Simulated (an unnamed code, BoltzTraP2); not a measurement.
**Carriers in MgPbO2 (invented, CuAu-ordered zincblende type)**

Aim: where do the bands of MgPbO2 (invented, CuAu-ordered zincblende type) have their extrema, how heavy are electrons and holes, and what Seebeck coefficient follows?

Main program and level: unnamed code; DFT PBE, scalar-relativistic, plane waves, PAW.

### 1. Starting point

Symmetry: P-4m2, No. 115, tetragonal system. Conventional cell: a = 3.405 Å, b = 3.405 Å, c = 4.815 Å, α = 90.00°, β = 90.00°, γ = 90.00°. Nearest to Mg lie 4 O at 2.08 Å. Nearest to Pb lie 4 O at 2.08 Å. Nearest to O lie 2 Mg at 2.08 Å and 2 Pb at 2.08 Å. Farther neighbours and most contacts between anions are not listed.

Coordinates:

```cif
data_structure
_symmetry_space_group_name_H-M 'P 1'
_symmetry_Int_Tables_number 1
_cell_length_a 3.4048
_cell_length_b 3.4048
_cell_length_c 4.8151
_cell_angle_alpha 90.000
_cell_angle_beta 90.000
_cell_angle_gamma 90.000
_cell_volume 55.82
loop_
_atom_site_label
_atom_site_type_symbol
_atom_site_fract_x
_atom_site_fract_y
_atom_site_fract_z
_atom_site_occupancy
Mg1 Mg 0.00000 0.00000 0.00000 1
Pb2 Pb 0.50000 0.50000 0.50000 1
O3 O 0.00000 0.50000 0.25000 1
O4 O 0.50000 0.00000 0.75000 1
```

### 2. A first look on a coarse mesh

A coarse mesh with broad smearing shows cheaply whether there is a gap and how far the cell is from rest. The later settings follow from it.

Input file input.yaml:

```yaml
crystal:
  lattice:
    - [3.40479, 0.0, 0.0]
    - [0.0, 3.40479, 0.0]
    - [0.0, 0.0, 4.8151]
  atoms:
    - { symbol: Mg, position: [0.0, 0.0, 0.0] }
    - { symbol: Pb, position: [0.5, 0.5, 0.5] }
    - { symbol: O, position: [0.0, 0.5, 0.25] }
    - { symbol: O, position: [0.5, 0.0, 0.75] }
kpoints:
  mp_grid: { grid: [6, 6, 4] }
hamiltonian:
  xc: pbe
scf:
  occupations: { method: gaussian, width: 0.1 }
output:
  forces: true
  stress: true
  eigenvalues: true
```

Run with:

```sh
$ dft run input.yaml --threads 2 --pin off --max-ram 5120MiB --backend cpu --events-out ev --progress --plain --runs-dir out
```

Numbers of over 12 decimals in the logs are rounded to 6 here.

The program printed:

```text
Engine: dft, aarch64-unknown-linux-gnu
Pseudopotentials: kind: paw
Pseudopotential: Mg, paw, valence charge 10, recommended cutoff 420 eV (normal), Mg.paw
Pseudopotential: Pb, paw, valence charge 14, recommended cutoff 420 eV (normal), Pb.paw
Pseudopotential: O, paw, valence charge 6, recommended cutoff 420 eV (normal), O.paw
Functional definition: PBE
  parameter kappa = 0.804
  parameter beta = 0.066725
  exchange = pbe_x(kappa = kappa, mu = beta*pi^2/3)
  correlation = pbe_c(beta = beta)
Crystal: 4 atoms, lattice volume = 55.820 Å³
Basis set: ecut = 420 eV, 1061 PW (Γ), exchange–correlation on 48×48×72 points (8 copies of the dense FFT grid, shifted against one another)
Bands: 22, of which v1, the nominal top of the filled ones, is band 18 counted from 1 (17 counted from 0)
Symmetry: 8 space group operations
Space group: P-4m2 (ITA 115), of the structure as read, at distance tolerance 3.8e-5 Å
k-points: 30 of 144 (time reversal used)
Non-local potential: Mg, projectors of the file, l = 0: 3, l = 1: 2, l = 2: 1
Non-local potential: Pb, projectors of the file, l = 0: 2, l = 1: 2, l = 2: 2, l = 3: 2
Non-local potential: O, projectors of the file, l = 0: 2, l = 1: 2, l = 2: 1
PAW form: soft (Blöchl's): semilocal exchange-correlation on the pseudo side does not see the compensation charge
PAW one-centre angular grid: Mg, 110 points (default); XC on 64 Gauss nodes
PAW one-centre angular grid: Pb, 590 points (default); XC on 64 Gauss nodes
PAW one-centre angular grid: O, 110 points (default); XC on 64 Gauss nodes
Initial density: superposition of atomic densities (neutral atoms: chi_scale 0, normalization atom), corrected by the library's trained network
Initial wavefunctions: pseudopotential atomic-orbital guess
Functional: x = pbe(κ = 0.804, μ = 0.219515), c = pbe(β = 0.066725)
SCF iter   1: F=—  HF=-14964.289271 eV  |F-HF|=—  |Δ(HF+E_count)|=         —  Δρ=9.03e-3  dr2=2.55e-2  ethr=1.77e-3  ⟨swp⟩=6.0  Hψ=3351  notcnv=0
preconditioner: auto → Kerker (q_TF=auto, 2.536 Å⁻¹)  [metal: Δε(μ)=0.096 eV  Ē_g=15.835 eV  σ=0.100 eV  W_gap=0.45  n_scr=14 (ndim 8)  ℏωp=26.3 eV  f_vac=0.008  D(μ)=0.53/eV (n_scr^D=2)]
SCF iter   2: F=—  HF=-14964.285094 eV  |F-HF|=—  |Δ(HF+E_count)|=   4.18e-3  Δρ=4.27e-3  dr2=7.35e-3  ethr=7.07e-5  ⟨swp⟩=2.0  Hψ=1031  notcnv=0  defer=1
SCF iter   3: F=—  HF=-14964.284953 eV  |F-HF|=—  |Δ(HF+E_count)|=   1.41e-4  Δρ=1.51e-3  dr2=2.22e-3  ethr=2.04e-5  ⟨swp⟩=2.1  Hψ=824  notcnv=0  defer=1
SCF iter   4: F=—  HF=-14964.284886 eV  |F-HF|=—  |Δ(HF+E_count)|=   6.77e-5  Δρ=6.19e-4  dr2=4.22e-4  ethr=6.16e-6  ⟨swp⟩=2.0  Hψ=836  notcnv=0  defer=1
SCF iter   5: F=—  HF=-14964.284831 eV  |F-HF|=—  |Δ(HF+E_count)|=   5.47e-5  Δρ=1.21e-4  dr2=9.84e-6  ethr=1.17e-6  ⟨swp⟩=2.0  Hψ=870  notcnv=0  defer=1
SCF iter   6: F=—  HF=-14964.284705 eV  |F-HF|=—  |Δ(HF+E_count)|=   1.26e-4  Δρ=3.87e-5  dr2=1.55e-6  ethr=2.73e-8  ⟨swp⟩=2.8  Hψ=1287  notcnv=0  defer=1
SCF iter   7: F=—  HF=-14964.284705 eV  |F-HF|=—  |Δ(HF+E_count)|=   8.64e-8  Δρ=1.54e-5  dr2=2.29e-7  ethr=4.32e-9  ⟨swp⟩=2.1  Hψ=1181  notcnv=0  defer=1
SCF iter   8: F=-14964.284705 eV  HF=-14964.284705 eV  |F-HF|=1.46e-9  |Δ(HF+E_count)|=   5.13e-8  Δρ=5.70e-6  dr2=2.89e-8  ethr=2.78e-10  ⟨swp⟩=7.6  Hψ=3170  notcnv=0
SCF 1 converged in 8 iterations: F = -14964.284705 eV  dr2 = 2.89e-8
  greatest PAW one-centre occupation: 1.000 electrons in one spin orbital (limit 2), on the Mg atom at site 0 (counted from 0), in its partial waves of l = 0
SCF converged after 8 iterations
Free energy (F): -14964.284705 eV
Harris-Foulkes:  -14964.284705 eV  (|F-HF|=1.46e-9)
Internal energy: -14964.282101 eV  (E = F + TS)
E sigma→0 (E₀):  -14964.283403 eV
Entropy (-TS):   -0.002604 eV (-0.651 meV/atom)
Fermi energy:    12.043675 eV
--- Per-component energies (eV) ---
  E_band       = -327.331899
  E_kinetic    = 731.627050
  E_local      = -3160.638372  (includes V_loc(G=0)·N_el)
  E_nonlocal   = 543.871165
  E_hartree    = 1180.292206
  E_xc         = -402.129893
  E_vxc        = -364.696222  (∫ρ·V_xc dr)
  E_paw        = -11016.995411  (= ΣΔE_a)
  E_vpaw       = -438.081178  (= ΣTr[D̂ρ^β])
  E_aug_tail   = 0.004946  (compensation charges beyond the density's cutoff)
  E_ewald      = -2840.313792
  E_smearing   = -0.002604  (= −TS)
  E_closure    = 0.000000  (closes the sum)
  Σ components = -14964.284705   (vs F -14964.284705, Δ=0.00e0)
--- Forces (eV/Å), atoms counted from 1 ---
  atom   1  Mg    -0.00000000     0.00000000     0.00000000
  atom   2  Pb     0.00000000     0.00000000     0.00000000
  atom   3  O      0.00000000     0.00000000    -4.74756001
  atom   4  O      0.00000000     0.00000000     4.74756001
  max |Σ_I F_I| component: 1.78e-15 eV/Å
--- Stress (GPa, compression-positive) ---
       33.662095       0.000000      -0.000000
        0.000000      33.662095       0.000000
       -0.000000       0.000000      31.321740
  P = ⅓ Tr σ = 32.8820 GPa (328.820 kbar)
--- Band table (eV; the first three rows and the last of 30) ---
  k-point 0: bands = [... 14 lower, 7.2758, 7.3412, 7.3412, 7.3449, 11.9673, 15.6905, 17.7304, 19.1221]
  k-point 1: bands = [... 14 lower, 6.3096, 7.2035, 7.2035, 8.7749, 11.8081, 15.8816, 17.9992, 19.0710]
  k-point 2: bands = [... 14 lower, 6.0183, 7.0324, 7.0324, 9.8843, 11.2852, 16.3479, 18.5392, 19.0274]
  k-point 29: bands = [... 14 lower, 5.2682, 5.3532, 5.8601, 12.7848, 13.7731, 13.7731, 17.2837, 17.8205]
```

It took 1.9 s on 2 threads of Arm Neoverse V2, shared host; peak memory 0.33 GiB.

Numbers from this step:

| Item | Value |
| --- | --- |
| free energy | -14964.2847 eV |
| energy at zero smearing | -14964.2834 eV |
| smearing term TS | 0.002604 eV |
| pressure | 32.88 GPa |
| energy per atom | -3741.0709 eV |
| volume per atom | 13.95 Å³ |
| gap on the ground-state mesh | 0 eV |

Force by atom:

| atom | x (eV/Å) | y (eV/Å) | z (eV/Å) | size |
| --- | --- | --- | --- | --- |
| Mg1 | 0.00 | 0.00 | 0.00 | 0.00 |
| Pb2 | 0.00 | 0.00 | 0.00 | 0.00 |
| O3 | 0.00 | 0.00 | -4.75 | 4.75 |
| O4 | 0.00 | 0.00 | 4.75 | 4.75 |

The cell starts compressed (32.9 GPa), and the mesh shows no gap.

### 3. Rough relaxation

The start is far from rest, so a rough relaxation on the coarse mesh comes first.

Edit input.yaml of step 2 so:

```diff
@@ -20 +20,6 @@
   eigenvalues: true
+relax:
+  adjacent_minimum: "off"
+  f_tol: 0.05
+  max_steps: 80
+  cell: { stress_tol: 0.5 }
```

The program printed:

```text
[...]
Crystal: 4 atoms, lattice volume = 55.820 Å³
Basis set: ecut = 420 eV, 1061 PW (Γ), exchange–correlation on 48×48×72 points (8 copies of the dense FFT grid, shifted against one another)
Bands: 22, of which v1, the nominal top of the filled ones, is band 18 counted from 1 (17 counted from 0)
Symmetry: 8 space group operations
[...]
k-points: 30 of 144 (time reversal used)
[...]
SCF iter   1: F=—  HF=-14964.289271 eV  |F-HF|=—  |Δ(HF+E_count)|=         —  Δρ=9.03e-3  dr2=2.55e-2  ethr=1.77e-3  ⟨swp⟩=6.0  Hψ=3351  notcnv=0
[...]
SCF iter   8: F=-14964.284705 eV  HF=-14964.284705 eV  |F-HF|=1.46e-9  |Δ(HF+E_count)|=   5.13e-8  Δρ=5.70e-6  dr2=2.89e-8  ethr=2.78e-10  ⟨swp⟩=7.6  Hψ=3170  notcnv=0
SCF 1 converged in 8 iterations: F = -14964.284705 eV  dr2 = 2.89e-8
[...]
relax step   1: F+E_penalty+E_count = -14964.28470514 eV  Δ(F+E_penalty+E_count) = +0.000e0 eV  max|allowed force component| = 4.748e0 eV/Å  Δτ_max = 0.0000 Å  P = +32.882 GPa  Ω = 55.820 Å³  (8 SCF iters, dr2 threshold 1.00e-7 eV, accepted)
Crystal: 4 atoms, lattice volume = 63.884 Å³
Basis set: ecut = 420 eV, 1245 PW (Γ), exchange–correlation on 48×48×72 points (8 copies of the dense FFT grid, shifted against one another)
[...]
iter 1 solved again at ethr=2.71e-4 eV; its pass at ethr=3.10e-3 eV (dr2=9.75e-2 eV) is discarded
[...]
SCF iter   8: F=-14966.316513 eV  HF=-14966.316513 eV  |F-HF|=2.12e-7  |Δ(HF+E_count)|=   1.38e-6  Δρ=1.60e-5  dr2=3.20e-7  ethr=1.11e-9  ⟨swp⟩=7.1  Hψ=3225  notcnv=0
SCF 2 converged in 8 iterations: F = -14966.316513 eV  dr2 = 3.20e-7
relax step   2: F+E_penalty+E_count = -14966.31651293 eV  Δ(F+E_penalty+E_count) = -2.032e0 eV  max|allowed force component| = 1.746e0 eV/Å  Δτ_max = 0.1704 Å  P = +6.213 GPa  Ω = 63.884 Å³  energy of the carried Pulay correction = -1.845e-2 eV  (8 SCF iters, dr2 threshold 4.00e-7 eV, accepted)
Crystal: 4 atoms, lattice volume = 66.629 Å³
Basis set: ecut = 420 eV, 1277 PW (Γ), exchange–correlation on 48×48×72 points (8 copies of the dense FFT grid, shifted against one another)
[...]
SCF iter   7: F=-14966.589134 eV  HF=-14966.589134 eV  |F-HF|=9.60e-8  |Δ(HF+E_count)|=   4.78e-7  Δρ=1.33e-5  dr2=1.24e-7  ethr=1.11e-9  ⟨swp⟩=4.2  Hψ=2889  notcnv=0
SCF 3 converged in 7 iterations: F = -14966.589134 eV  dr2 = 1.24e-7
relax step   3: F+E_penalty+E_count = -14966.58913361 eV  Δ(F+E_penalty+E_count) = -2.726e-1 eV  max|allowed force component| = 2.207e-1 eV/Å  Δτ_max = 0.1012 Å  P = -0.676 GPa  Ω = 66.629 Å³  energy of the carried Pulay correction = -2.418e-2 eV  (7 SCF iters, dr2 threshold 4.00e-7 eV, accepted)
[...]
relax step   4: F+E_penalty+E_count = -14966.59647181 eV  Δ(F+E_penalty+E_count) = -7.338e-3 eV  max|allowed force component| = 2.489e-2 eV/Å  Δτ_max = 0.0221 Å  P = +0.321 GPa  Ω = 65.803 Å³  energy of the carried Pulay correction = -2.248e-2 eV  (5 SCF iters, dr2 threshold 4.00e-7 eV, accepted)
[...]
relax step   5: F+E_penalty+E_count = -14966.59693968 eV  Δ(F+E_penalty+E_count) = -4.679e-4 eV  max|allowed force component| = 1.663e-2 eV/Å  Δτ_max = 0.0024 Å  P = +0.117 GPa  Ω = 65.976 Å³  energy of the carried Pulay correction = -2.284e-2 eV  (5 SCF iters, dr2 threshold 4.00e-7 eV, accepted)
[...]
relax step   6: F+E_penalty+E_count = -14966.66151214 eV  Δ(F+E_penalty+E_count) = -6.457e-2 eV  max|allowed force component| = 1.683e-2 eV/Å  Δτ_max = 0.0000 Å  P = +1.509 GPa  Ω = 65.976 Å³  stress off target by 1.74e0 GPa  SCF on the basis re-selected at this cell (its energy is not comparable with the rows above)  (7 SCF iters)
[...]
relax step   7: F+E_penalty+E_count = -14966.66426854 eV  Δ(F+E_penalty+E_count) = -2.756e-3 eV  max|allowed force component| = 2.471e-2 eV/Å  Δτ_max = 0.0008 Å  P = -0.025 GPa  Ω = 67.125 Å³  energy of the carried Pulay correction = -2.754e-3 eV  (5 SCF iters, dr2 threshold 4.00e-7 eV, accepted)
[...]
SCF iter   4: F=-14966.667035 eV  HF=-14966.667035 eV  |F-HF|=4.29e-8  |Δ(HF+E_count)|=   6.25e-6  Δρ=3.92e-6  dr2=2.64e-9  ethr=1.11e-11  ⟨swp⟩=5.0  Hψ=3528  notcnv=0
SCF 8 converged in 4 iterations: F = -14966.667035 eV  dr2 = 2.64e-9
relax step   8: F+E_penalty+E_count = -14966.66703486 eV  Δ(F+E_penalty+E_count) = -2.766e-3 eV  max|allowed force component| = 2.475e-2 eV/Å  Δτ_max = 0.0000 Å  P = -0.010 GPa  Ω = 67.125 Å³  stress off target by 3.79e-2 GPa  SCF on the basis re-selected at this cell (its energy is not comparable with the rows above)  (4 SCF iters)
[...]
SCF converged after 4 iterations
Free energy (F): -14966.667035 eV
[...]
Internal energy: -14966.667035 eV  (E = F + TS)
E sigma→0 (E₀):  -14966.667035 eV
Fermi energy:    8.228071 eV
[...]
--- Forces (eV/Å), atoms counted from 1 ---
  atom   1  Mg     0.00000000     0.00000000     0.00000000
  atom   2  Pb    -0.00000000    -0.00000000    -0.00000000
  atom   3  O      0.00000000     0.00000000     0.02474827
  atom   4  O      0.00000000     0.00000000    -0.02474827
  max |Σ_I F_I| component: 5.55e-16 eV/Å
--- Stress (GPa, compression-positive) ---
       -0.034622       0.000000      -0.000000
        0.000000      -0.034622      -0.000000
       -0.000000      -0.000000       0.037885
  P = ⅓ Tr σ = -0.0105 GPa (-0.105 kbar)
--- Band table (eV; the first three rows and the last of 30) ---
  k-point 0: bands = [... 14 lower, 4.7787, 5.2016, 5.6166, 5.6166, 10.0985, 12.6207, 13.5898, 13.5898]
  k-point 1: bands = [... 14 lower, 4.5994, 5.4729, 5.4729, 6.0608, 9.5268, 12.9264, 13.5679, 13.5679]
  k-point 2: bands = [... 14 lower, 4.7901, 5.2638, 5.2638, 7.0106, 8.6419, 13.3440, 13.5473, 13.5473]
  k-point 29: bands = [... 14 lower, 3.9512, 3.9512, 4.4194, 7.8145, 9.9515, 9.9515, 13.3071, 14.6658]
--- Relaxed structure (6 steps of the walk, 6 accepted, 2 SCFs on fresh bases) ---
  F+E_penalty+E_count = -14966.66703486 eV   max|allowed force component| = 2.475e-2 eV/Å   (the final SCF, on the basis selected at the relaxed cell)
  cell:  # Å, volume = 67.1252 Å³
    - [3.572276, 0, 0]
    - [0, 3.572276, 0.0]
    - [0, 0.0, 5.260120]
  atoms:
    - { symbol: Mg, position: [0, 0, 0] }
    - { symbol: Pb, position: [0.5, 0.5, 0.500000] }
    - { symbol: O, position: [0, 0.5, 0.189679] }
    - { symbol: O, position: [0.5, 0, 0.810321] }
```

Run time: 17 s. Hardware: 2 threads; peak memory 0.36 GiB.

Relaxation path:

| step | energy less that of the first step (eV) | largest force component (eV/Å) | pressure (GPa) | volume (Å³) |
| --- | --- | --- | --- | --- |
| 1 | 0.0000 | 4.7476 | 32.88 | 55.82 |
| 2 | -2.0318 | 1.7456 | 6.21 | 63.88 |
| 3 | -2.3044 | 0.2207 | -0.68 | 66.63 |
| 4 | -2.3118 | 0.0249 | 0.32 | 65.80 |
| 5 | -2.3122 | 0.0166 | 0.12 | 65.98 |
| 6* | -2.3768 | 0.0168 | 1.51 | 65.98 |
| 7 | -2.3796 | 0.0247 | -0.03 | 67.13 |
| 8* | -2.3823 | 0.0247 | -0.01 | 67.13 |

Relaxation steps marked * repeat the geometry before them on a plane-wave basis chosen anew for their cell, so energy and pressure can jump there.

The run keeps the 8 symmetry operations that it works with, so distortions that break them were not tested.

| conventional cell, symmetrised | before | after | change |
| --- | --- | --- | --- |
| a (Å) | 3.405 | 3.572 | +4.9 % |
| b (Å) | 3.405 | 3.572 | +4.9 % |
| c (Å) | 4.815 | 5.260 | +9.2 % |
| volume (Å³/atom) | 13.95 | 16.78 | +20.3 % |

The atoms that moved most (Å, as changes of fractional coordinates times the final cell):

| atom | dx | dy | dz | length |
| --- | --- | --- | --- | --- |
| O3 | 0.000 | 0.000 | -0.317 | 0.317 |
| O4 | 0.000 | 0.000 | 0.317 | 0.317 |

Final coordinates:

```xyz
4
Lattice="3.5723 0.0000 0.0000 0.0000 3.5723 0.0000 0.0000 0.0000 5.2601" Properties=species:S:1:pos:R:3 pbc="T T T"
Mg    0.0000    0.0000    0.0000
Pb    1.7861    1.7861    2.6301
O     0.0000    1.7861    0.9977
O     1.7861    0.0000    4.2624
```

A gap read on the k-mesh alone can miss the band edges.

This step gave:

```yaml
free_energy: -14966.6670 eV
pressure: -0.01045 GPa
energy_per_atom: -3741.6668 eV
volume_per_atom: 16.78 Å³
vbm_k: -0.5, -0.5, -0.5
cbm_k: 0, 0, -0.5
gap_on_the_ground_state_mesh: 0.8274 eV
direct_gap_on_the_ground_state_mesh: 1.631 eV
```

The relaxation ends with a largest force component of 0.025 eV/Å and a pressure of -0.01 GPa.

### 4. Relaxing the structure

Band edges move by tens of meV for each per cent of volume, so cell and ions are relaxed before anything is read from the bands.

Input file input.yaml:

```yaml
crystal:
  lattice:
    - [3.5722764731, 0.0, 0.0]
    - [0.0, 3.5722764731, 0.0]
    - [0.0, 0.0, 5.260119611]
  atoms:
    - { symbol: Mg, position: [0.0, 0.0, 0.0] }
    - { symbol: Pb, position: [0.5, 0.5, 0.5] }
    - { symbol: O, position: [0.0, 0.5, 0.1896789294] }
    - { symbol: O, position: [0.5, 0.0, 0.8103210706] }
kpoints:
  mp_grid: { grid: [8, 8, 6] }
hamiltonian:
  xc: pbe
scf:
  occupations: { method: gaussian, width: 0.02 }
output:
  forces: true
  stress: true
  eigenvalues: true
relax:
  adjacent_minimum: "off"
  f_tol: 0.005
  max_steps: 80
  cell: { stress_tol: 0.05 }
```

The program printed:

```text
[...]
Crystal: 4 atoms, lattice volume = 67.125 Å³
Basis set: ecut = 420 eV, 1293 PW (Γ), exchange–correlation on 48×48×72 points (8 copies of the dense FFT grid, shifted against one another)
Bands: 22, of which v1, the nominal top of the filled ones, is band 18 counted from 1 (17 counted from 0)
Symmetry: 8 space group operations
[...]
k-points: 60 of 384 (time reversal used)
[...]
--- Relaxed structure (4 steps of the walk, 4 accepted, 2 SCFs on fresh bases) ---
[...]
cell:  # Å, volume = 67.1257 Å³
    - [3.567302, 0, -6.91627003626133e-19]
    - [0, 3.567302, 0]
    - [-1.0184096311319133e-18, 0, 5.274838]
  atoms:
    - { symbol: Mg, position: [0, 0, 0] }
    - { symbol: Pb, position: [0.5, 0.5, 0.500000] }
    - { symbol: O, position: [0, 0.5, 0.190362] }
    - { symbol: O, position: [0.5, 0, 0.809638] }
[key lines of the parts left out:]
SCF converged after 5 iterations
Free energy (F): -14966.667691 eV
Fermi energy:    8.227053 eV
P = ⅓ Tr σ = -0.0046 GPa (-0.046 kbar)
```

Run time: 25 s. Hardware: 2 threads; peak memory 0.41 GiB; 49 s of CPU time.

The steps of the relaxation:

| step | energy less that of the first step (eV) | largest force component (eV/Å) | pressure (GPa) | volume (Å³) |
| --- | --- | --- | --- | --- |
| 1 | 0.0000 | 0.0247 | -0.02 | 67.13 |
| 2 | -0.0002 | 0.0006 | 0.07 | 67.07 |
| 3 | -0.0001 | 0.0013 | 0.02 | 67.11 |
| 4* | -0.0001 | 0.0013 | 0.02 | 67.11 |
| 5 | 0.0000 | 0.0009 | 0.00 | 67.13 |
| 6* | -0.0001 | 0.0009 | 0.00 | 67.13 |

Relaxation steps marked * repeat the geometry before them on a plane-wave basis chosen anew for their cell, so energy and pressure can jump there.

Forces are held to the 8 operations that the run works with; a distortion that breaks them can't arise in this run.

| conventional cell, symmetrised | before | after | change |
| --- | --- | --- | --- |
| a (Å) | 3.572 | 3.567 | -0.1 % |
| b (Å) | 3.572 | 3.567 | -0.1 % |
| c (Å) | 5.260 | 5.275 | +0.3 % |
| volume (Å³/atom) | 16.78 | 16.78 | +0.0 % |

The relaxed structure:

```xyz
4
Lattice="3.5673 0.0000 0.0000 0.0000 3.5673 0.0000 0.0000 0.0000 5.2748" Properties=species:S:1:pos:R:3 pbc="T T T"
Mg    0.0000    0.0000    0.0000
Pb    1.7837    1.7837    2.6374
O     0.0000    1.7837    1.0041
O     1.7837    0.0000    4.2707
```

Numbers from this step:

```
free energy                         : -14966.6677 eV
pressure                            : -0.004560 GPa
energy per atom                     : -3741.6669 eV
gap on the ground-state mesh        : 0.8259 eV
direct gap on the ground-state mesh : 1.634 eV
```

### 5. Tighter thresholds

The runs that follow take small differences, which need a base closer to rest than an ordinary relaxation gives.

input.yaml, the sections that differ from step 4:

```yaml
crystal:
  lattice:
    - [3.5673022633, 0.0, 0.0]
    - [0.0, 3.5673022633, 0.0]
    - [0.0, 0.0, 5.2748383535]
  atoms:
    - { symbol: Mg, position: [0.0, 0.0, 0.0] }
    - { symbol: Pb, position: [0.5, 0.5, 0.5] }
    - { symbol: O, position: [0.0, 0.5, 0.1903617488] }
    - { symbol: O, position: [0.5, 0.0, 0.8096382512] }
scf:
  occupations: { method: fixed }
relax:
  adjacent_minimum: "off"
  f_tol: 0.001
  max_steps: 60
  cell: { stress_tol: 0.01 }
# kpoints, hamiltonian, output: as in step 4
```

The program printed:

```text
[...]
Crystal: 4 atoms, lattice volume = 67.126 Å³
Basis set: ecut = 420 eV, 1293 PW (Γ), exchange–correlation on 48×48×72 points (8 copies of the dense FFT grid, shifted against one another)
Bands: 22, of which v1, the nominal top of the filled ones, is band 18 counted from 1 (17 counted from 0)
Symmetry: 8 space group operations
[...]
k-points: 60 of 384 (time reversal used)
[...]
--- Relaxed structure (1 steps of the walk, 1 accepted, 1 SCFs on fresh bases) ---
[...]
cell:  # Å, volume = 67.1257 Å³
    - [3.5673022633, 0.0, 0.0]
    - [0.0, 3.5673022633, 0.0]
    - [0.0, 0.0, 5.2748383535]
  atoms:
    - { symbol: Mg, position: [0.0, 0.0, 0.0] }
    - { symbol: Pb, position: [0.5, 0.5, 0.5] }
    - { symbol: O, position: [0.0, 0.5, 0.190362] }
    - { symbol: O, position: [0.5, 0.0, 0.8096382512] }
[key lines of the parts left out:]
SCF converged after 6 iterations
Free energy (F): -14966.667691 eV
Fermi energy:    7.814122 eV
P = ⅓ Tr σ = -0.0046 GPa (-0.046 kbar)
```

It took 9.3 s on 2 threads; peak memory 0.4 GiB; 18 s of CPU time.

Little changed from the start: no atom moved by 0.005 Å and no cell edge by 0.1 %.

Numbers from this step:

* pressure: -0.004566 GPa

(Continued in part 2 of 3.)

[Launcher and loader lines and one remark on files are left out of these logs.]

[Logs are printed without paths, hosts, clocks, repeated set-up lines and the standing remarks that a program may print on its own settings, such as how far it seeks lower states.]

[Hosts, paths, dates, database ids (printed as entryN), source tags and the programs' standing remarks are cut or masked in the printed files.]
